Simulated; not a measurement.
# Simulated STM of Cr(110)-(rectangular two-atom cell)-As, hollow site, part 3 of 3

What would an STM show on Cr(110)-(rectangular two-atom cell)-As, hollow site at several biases?

Plane-wave DFT, PBE, built-in PAW (the session's first sound run).

So far, work function, upper face (eV): step 2 (relaxing the slab) 5.16; step 3 (images and spectra) 5.18.

## Step 4: Varying the input

Level of this step: plane-wave DFT, PBE, built-in PAW; Tersoff-Hamann images.

A run with a changed input: it repeats the earlier run that gave the images with kpoints.mp_grid.grid from [16, 20, 1] to [4, 5, 1]; its output block differs too.

input.yaml reads:

```yaml
crystal:
  lattice:
    - [4.0729350596, 0.0, 0.0]
    - [0.0, 2.88, 0.0]
    - [0.0, 0.0, 25.3465862475]
  atoms:
    - { symbol: Cr, position: [0.0, 0.0, 0.3353508799] }
    - { symbol: Cr, position: [0.5, 0.5, 0.3353508799] }
    - { symbol: Cr, position: [0.0, 0.5, 0.4156957243] }
    - { symbol: Cr, position: [0.5, 0.0, 0.4156957243] }
    - { symbol: Cr, position: [0.0002031645, 0.0, 0.4935017214] }
    - { symbol: Cr, position: [0.5001652833, 0.5, 0.4951496837] }
    - { symbol: Cr, position: [6.23573e-05, 0.5, 0.5697934239] }
    - { symbol: Cr, position: [0.5005402711, 0.0, 0.5747488491] }
    - { symbol: As, position: [1.0006180829, 0.0, 0.6470578723] }
kpoints:
  mp_grid: { grid: [4, 5, 1] }
hamiltonian:
  xc: pbe
scf:
  occupations: { method: fermi_dirac, width: 0.05 }
  convergence: { dr2_threshold: 1.0e-09 }
  n_extra_bands: 20
efield:
  axis: 3
  dipole_correction: true
  ramp_position: 0.97
  ramp_width: 0.06
output:
  band_densities: [{ e_range: [-0.5, 0] }, { e_range: [0, 0.5] }]
  write_potential: true
  write_density: true
  volumetric_format: npy
```

The run is started by

```console
$ dft run input.yaml --threads 4 --pin off --max-ram 6144MiB --backend cpu --events-out ev --progress --plain --runs-dir out
```

Numbers of over 12 decimals in the logs are rounded to 6 here.

What it wrote:

```text
[...]
Crystal: 9 atoms, lattice volume = 297.317 Å³
Basis set: ecut = 420 eV, 5805 PW (Γ)
Bands: 84, of which v1, the nominal top of the filled ones, is band 64 counted from 1 (63 counted from 0)
Symmetry: 2 space group operations
[...]
k-points: 9 of 20 (time reversal used)
[...]
SCF iter   1: F=—  HF=-31875.419838 eV  |F-HF|=—  |Δ(HF+E_count)|=         —  Δρ=2.09e-2  dr2=1.62e1  ethr=1.77e-3  p=0.046 e·Å  D=2.79e-2 V/Å  ΔV_dip=-0.71 eV  dr2_dipole=5.91e0  V_vac-E_F(+/−)=3.84/4.54 eV  ⟨swp⟩=8.4  Hψ=3223  notcnv=0  defer=1
[...]
SCF iter  15: F=-31875.038427 eV  HF=-31875.038427 eV  |F-HF|=2.04e-10  |Δ(HF+E_count)|=   1.94e-9  Δρ=3.52e-7  dr2=4.98e-10  ethr=1.00e-12  p=-0.025 e·Å  D=-1.52e-2 V/Å  ΔV_dip=0.39 eV  dr2_dipole=4.55e-11  V_vac-E_F(+/−)=5.19/4.80 eV  ⟨swp⟩=10.8  Hψ=2040  notcnv=0
SCF 1 converged in 15 iterations: F = -31875.038427 eV  dr2 = 4.98e-10
[...]
SCF converged after 15 iterations
Free energy (F): -31875.038427 eV
[...]
Internal energy: -31874.978212 eV  (E = F + TS)
E sigma→0 (E₀):  -31875.008320 eV
Entropy (-TS):   -0.060216 eV (-6.691 meV/atom)
Fermi energy:    3.747977 eV
Dipole field:    D = -0.015236 V/Å  (p = -0.025033 e·Å, saw-weighted, corrected)
Work function:   Φ+ = 5.1868 eV   Φ− = 4.8007 eV
[...]
--- Band table (eV; the first three rows and the last of 9) ---
  k-point 0: bands = [... 60 lower, 3.1546, 3.9371, 4.0558, 4.1657, 4.2556, 4.5380, 4.6034, 4.6573, ... 16 higher]
  k-point 1: bands = [... 60 lower, 3.0592, 3.2618, 3.6419, 3.9302, 3.9951, 4.3885, 4.6099, 4.7190, ... 16 higher]
  k-point 2: bands = [... 60 lower, 2.6975, 2.9750, 3.2274, 3.3130, 3.5134, 4.0660, 4.1201, 4.2165, ... 16 higher]
  k-point 8: bands = [... 60 lower, 3.0578, 3.7144, 3.9352, 4.1740, 4.6037, 4.6294, 4.6443, 4.7257, ... 16 higher]
--- Band densities, each state counted as filled ---
  window                                       electrons  max residual (eV)  cut levels
  e_range: [-0.5, 0]                            3.600000             3.5e-6           0
  e_range: [0, 0.5]                             5.700000             6.3e-5           0
```

Wall time 9 s (4 threads of Arm Neoverse V2, shared host); peak memory 0.88 GiB; 34 s of CPU time.

| quantity | this run | earlier run | difference |
| --- | --- | --- | --- |
| work function, upper face (eV) | 5.187 | 5.178 | 0.0089 |
| work function, lower face (eV) | 4.801 | 4.885 | -0.084 |
| dipole along the normal (e·Å) | -0.02503 | -0.01900 | -0.0060 |
| decay constant at -0.5 V (Å⁻¹) | 1.294 | 1.324 | -0.030 |
| corrugation at -0.5 V, setpoint from 2.5 Å (Å) | 1.055 | 0.9859 | 0.069 |
| decay constant at +0.5 V (Å⁻¹) | 1.236 | 1.220 | 0.016 |
| corrugation at +0.5 V, setpoint from 2.5 Å (Å) | 0.7001 | 0.6339 | 0.066 |

What moves beyond 0.01 in its unit (for the dipole 0.5 % and 5e-5 e·Å, for corrugations under 0.1 Å a tenth of their size): dipole along the normal (-0.00603 e·Å), work function, lower face (-0.0841 eV), corrugation at -0.5 V, setpoint from 2.5 Å (+0.0688 Å), corrugation at +0.5 V, setpoint from 2.5 Å (+0.0661 Å) and decay constant at -0.5 V (-0.0301 Å⁻¹), among others.

The change shows in the results, which are not taken further.

## Step 5: A changed input

Another changed input: it repeats the earlier run that gave the images with kpoints.mp_grid.grid from [16, 20, 1] to [5, 7, 1]; its output block differs too.

Changes to input.yaml since step 4:

```diff
@@ -16,3 +16,3 @@
 kpoints:
-  mp_grid: { grid: [4, 5, 1] }
+  mp_grid: { grid: [5, 7, 1] }
 hamiltonian:
```

What it wrote:

```text
[...]
Crystal: 9 atoms, lattice volume = 297.317 Å³
Basis set: ecut = 420 eV, 5805 PW (Γ)
Bands: 84, of which v1, the nominal top of the filled ones, is band 64 counted from 1 (63 counted from 0)
Symmetry: 2 space group operations
[...]
k-points: 12 of 35 (time reversal used)
[...]
SCF iter   1: F=—  HF=-31875.491090 eV  |F-HF|=—  |Δ(HF+E_count)|=         —  Δρ=2.05e-2  dr2=1.63e1  ethr=1.77e-3  p=0.046 e·Å  D=2.79e-2 V/Å  ΔV_dip=-0.71 eV  dr2_dipole=6.06e0  V_vac-E_F(+/−)=3.78/4.49 eV  ⟨swp⟩=8.4  Hψ=4268  notcnv=0  defer=2
[...]
SCF iter  16: F=-31875.120665 eV  HF=-31875.120665 eV  |F-HF|=2.29e-10  |Δ(HF+E_count)|=   1.37e-9  Δρ=2.81e-7  dr2=2.91e-10  ethr=1.00e-12  p=-0.018 e·Å  D=-1.07e-2 V/Å  ΔV_dip=0.27 eV  dr2_dipole=2.52e-11  V_vac-E_F(+/−)=5.16/4.89 eV  ⟨swp⟩=10.4  Hψ=2700  notcnv=0
SCF 1 converged in 16 iterations: F = -31875.120665 eV  dr2 = 2.91e-10
[...]
SCF converged after 16 iterations
Free energy (F): -31875.120665 eV
[...]
Internal energy: -31875.066457 eV  (E = F + TS)
E sigma→0 (E₀):  -31875.093561 eV
Entropy (-TS):   -0.054208 eV (-6.023 meV/atom)
Fermi energy:    3.739604 eV
Dipole field:    D = -0.010684 V/Å  (p = -0.017555 e·Å, saw-weighted, corrected)
Work function:   Φ+ = 5.1581 eV   Φ− = 4.8873 eV
[...]
--- Band table (eV; the first three rows and the last of 12) ---
  k-point 0: bands = [... 60 lower, 3.1373, 3.9213, 4.0413, 4.1534, 4.2499, 4.5184, 4.5861, 4.6341, ... 16 higher]
  k-point 1: bands = [... 60 lower, 3.1775, 3.3515, 3.6616, 4.1634, 4.3005, 4.4617, 4.5882, 4.6226, ... 16 higher]
  k-point 2: bands = [... 60 lower, 2.7225, 3.1647, 3.5422, 3.5997, 3.9266, 3.9874, 4.4431, 4.5553, ... 16 higher]
  k-point 11: bands = [... 60 lower, 3.1410, 3.7560, 4.0145, 4.1852, 4.3994, 4.5280, 4.5938, 4.7328, ... 16 higher]
--- Band densities, each state counted as filled ---
  window                                       electrons  max residual (eV)  cut levels
  e_range: [-0.5, 0]                            3.200000             3.1e-6           0
  e_range: [0, 0.5]                             5.771429             3.9e-4           0
```

Wall time 13 s (4 threads); peak memory 0.93 GiB; 51 s of CPU time.

| quantity | this run | earlier run | difference |
| --- | --- | --- | --- |
| work function, upper face (eV) | 5.158 | 5.178 | -0.020 |
| work function, lower face (eV) | 4.887 | 4.885 | 0.0025 |
| dipole along the normal (e·Å) | -0.01756 | -0.01900 | 0.0014 |
| decay constant at -0.5 V (Å⁻¹) | 1.315 | 1.324 | -0.0099 |
| corrugation at -0.5 V, setpoint from 2.5 Å (Å) | 1.017 | 0.9859 | 0.032 |
| decay constant at +0.5 V (Å⁻¹) | 1.234 | 1.220 | 0.015 |
| corrugation at +0.5 V, setpoint from 2.5 Å (Å) | 0.5924 | 0.6339 | -0.042 |

What moves beyond 0.01 in its unit (for the dipole 0.5 % and 5e-5 e·Å, for corrugations under 0.1 Å a tenth of their size): dipole along the normal (+0.00145 e·Å), corrugation at +0.5 V, setpoint from 2.5 Å (-0.0415 Å), corrugation at -0.5 V, setpoint from 2.5 Å (+0.0315 Å), work function, upper face (-0.0198 eV) and decay constant at +0.5 V (+0.0147 Å⁻¹).

The change shows in the results, which are not taken further.

## Step 6: Results

| Item | Value |
| --- | --- |
| work function | 5.18 eV |
| filled states, sample bias -0.1 V, setpoint the mean density at 2.5 Å | corrugation 0.84 Å, highest over As |
| filled states, sample bias -0.1 V, setpoint the mean density at 4 Å | corrugation 0.30 Å, highest over As |
| filled states, sample bias -0.5 V, setpoint the mean density at 2.5 Å | corrugation 0.99 Å, highest over As |
| filled states, sample bias -0.5 V, setpoint the mean density at 4 Å | corrugation 0.40 Å, highest over As |
| filled states, sample bias -1 V, setpoint the mean density at 2.5 Å | corrugation 1.1 Å, highest over As |
| filled states, sample bias -1 V, setpoint the mean density at 4 Å | corrugation 0.38 Å, highest over As |
| empty states, sample bias +0.1 V, setpoint the mean density at 2.5 Å | corrugation 0.78 Å, highest over As |
| empty states, sample bias +0.1 V, setpoint the mean density at 4 Å | corrugation 0.32 Å, highest over As |
| empty states, sample bias +0.5 V, setpoint the mean density at 2.5 Å | corrugation 0.63 Å, highest over As |
| empty states, sample bias +0.5 V, setpoint the mean density at 4 Å | corrugation 0.24 Å, highest over As |
| empty states, sample bias +1 V, setpoint the mean density at 2.5 Å | corrugation 0.73 Å, highest over As |
| empty states, sample bias +1 V, setpoint the mean density at 4 Å | corrugation 0.27 Å, highest over As |

What this shows: The bright spots lie over As in the filled states and over As in the empty states, with corrugations from 0.24 to 1.1 Å. Between 3 and 5 Å the density falls as exp(−2κz) with κ from 1.19 to 1.32 Å⁻¹, so the current drops by a factor of 11 to 14 per ångström. Windows of 0.1 eV or less hold few states of the mesh, so their images are sensitive to sampling. The Tersoff-Hamann model takes an s-wave tip and leaves out forces between tip and sample. Images nearer than 3 Å are at the edge of what it can describe. The in-plane cell was held at the value typed in, not relaxed. The main runs have no spin polarisation; a magnetic state could lie lower and would change these results. Spin-orbit coupling is left out.

[Logs are printed without paths, hosts, clocks, repeated set-up lines and the standing remarks that a program may print on its own settings, such as how far it seeks lower states.]

[Hosts, paths, dates, database ids (printed as entryN), source tags and the programs' standing remarks are cut or masked in the printed files.]
